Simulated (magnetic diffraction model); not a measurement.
# Which magnetic order? NdVNi

Space group Imma (no. 74), a = 5.2380 Å, b = 5.6180 Å, c = 7.4560 Å.

| site | atom | x | y | z |
| --- | --- | --- | --- | --- |
| 4e | Nd | 1/2 | 1/4 | 0.3739 |
| 4b | Ni | 1/2 | 0 | 0 |
| 4d | V | 3/4 | 3/4 | 1/4 |

This is a made-up structure (elements placed in a structure type, unrelaxed), so the numbers test the method and describe no known phase.

Only Nd is taken to order (form factors of Nd3+); orders and moment sizes are assumed, and not adapted to the symmetry. Radiation: neutrons of λ = 2.36 Å, 3° to 80°; isotropic B of 0.11 Å² (Nd), 0.18 Å² (Ni) and 0.2 Å² (V). The intensities are simulated: I ∝ L Σ (|F_N|² + |F_M⊥|²) for unpolarised neutrons, with F_M = 2.695 fm/μB × Σ f(s) S exp(2πi Q·r) exp(−B s²) at Q = H ± k (one set where k and −k are equivalent), only the part normal to Q counting and L = 1/(sin²θ cos θ). For collinear order S is the moment m, which repeats by lattice and centring translations R with the sign exp(−2πi k·R). Form factors are spin-only for 3d ions and dipole or tabulated for f ions, scattering lengths are Sears's of 1992, and absorption is left out. A label names one of the reflections at its angle. The strongest nuclear line in the range is 100, and lines under 0.2 are left out.

Above the ordering temperature:

```
2θ (°)    index      I
 30.50  (0 1 1)   23.0
 31.96  (1 0 1)   14.7
 36.91  (0 0 2)   26.2
 49.68  (0 2 0)    1.2
 52.42  (1 1 2)   30.1
 53.56  (2 0 0)   41.3
 60.30  (1 2 1)  100.0
 62.55  (0 1 3)    4.7
 62.89  (2 1 1)    9.9
 63.41  (1 0 3)   47.2
 63.47  (0 2 2)   18.8
 66.82  (2 0 2)   16.7
 76.05  (2 2 0)    0.7
 78.55  (0 0 4)    0.3
```

Below it (cell unchanged):

```tsv
2θ (°)	I
18.21	30.5
26.04	30.2
30.50	23.0
31.96	14.7
36.91	26.2
40.52	15.9
44.65	14.2
49.68	1.2
52.42	30.1
53.35	0.9
53.56	41.3
56.69	3.3
56.94	2.8
57.05	6.2
60.30	100.0
62.55	4.7
62.89	9.9
63.41	47.2
63.47	18.8
66.82	16.7
68.94	7.2
72.22	14.0
76.05	0.7
78.55	0.3
78.68	2.0
78.99	3.8
```

**Question.** Find the propagation vector, then choose among these models:
A. collinear moments along [010], 3.1 μB on Nd; signs + at (1/2, 1/4, 0.3739), + at (1/2, 3/4, 0.6261)
B. collinear moments along [010], 3.1 μB on Nd; signs + at (1/2, 1/4, 0.3739), − at (1/2, 3/4, 0.6261)
C. collinear moments along [110], 3.1 μB on Nd; signs + at (1/2, 1/4, 0.3739), − at (1/2, 3/4, 0.6261)
D. collinear moments along [110], 3.1 μB on Nd; signs + at (1/2, 1/4, 0.3739), + at (1/2, 3/4, 0.6261)

The new lines index as (0 0 1) at 18.21°, (1 0 0) at 26.04°, (1 1 1) at 40.52° and (0 1 2) at 44.65°, that is as H ± k with k = (0 1 0). The indices are whole but break the lattice centring, so the moments reverse under a centring translation, those with k·t a half-integer.

Magnetic intensity, observed (below minus above) and for each model:

| 2θ (°) | index | observed | A | B | C | D |
| --- | --- | --- | --- | --- | --- | --- |
| 24.25 | (0 1 0) | <0.2 | <0.2 | <0.2 | 16.2 | <0.2 |
| 26.04 | (1 0 0) | 30.2 | 30.2 | <0.2 | <0.2 | 16.2 |
| 44.65 | (0 1 2) | 14.2 | 14.2 | <0.2 | <0.2 | 17.1 |
| 45.72 | (1 0 2) | <0.2 | <0.2 | 19.5 | 16.5 | <0.2 |
| 56.94 | (1 2 0) | 2.8 | 2.8 | <0.2 | <0.2 | 6.1 |
| 59.62 | (2 1 0) | <0.2 | <0.2 | 9.5 | 6.0 | <0.2 |
| 69.81 | (1 2 2) | <0.2 | <0.2 | 7.9 | 10.9 | <0.2 |
| 72.22 | (2 1 2) | 14.0 | 14.0 | <0.2 | <0.2 | 10.6 |

Model A matches.

The absence at (0 1 0) is telling: the sublattices cancel there.

The structure used: k = (0 1 0), collinear moments along [010], 3.1 μB on Nd; signs + at (1/2, 1/4, 0.3739), + at (1/2, 3/4, 0.6261).

[Logs are printed without paths, hosts, clocks, repeated set-up lines and the standing remarks that a program may print on its own settings, such as how far it seeks lower states.]
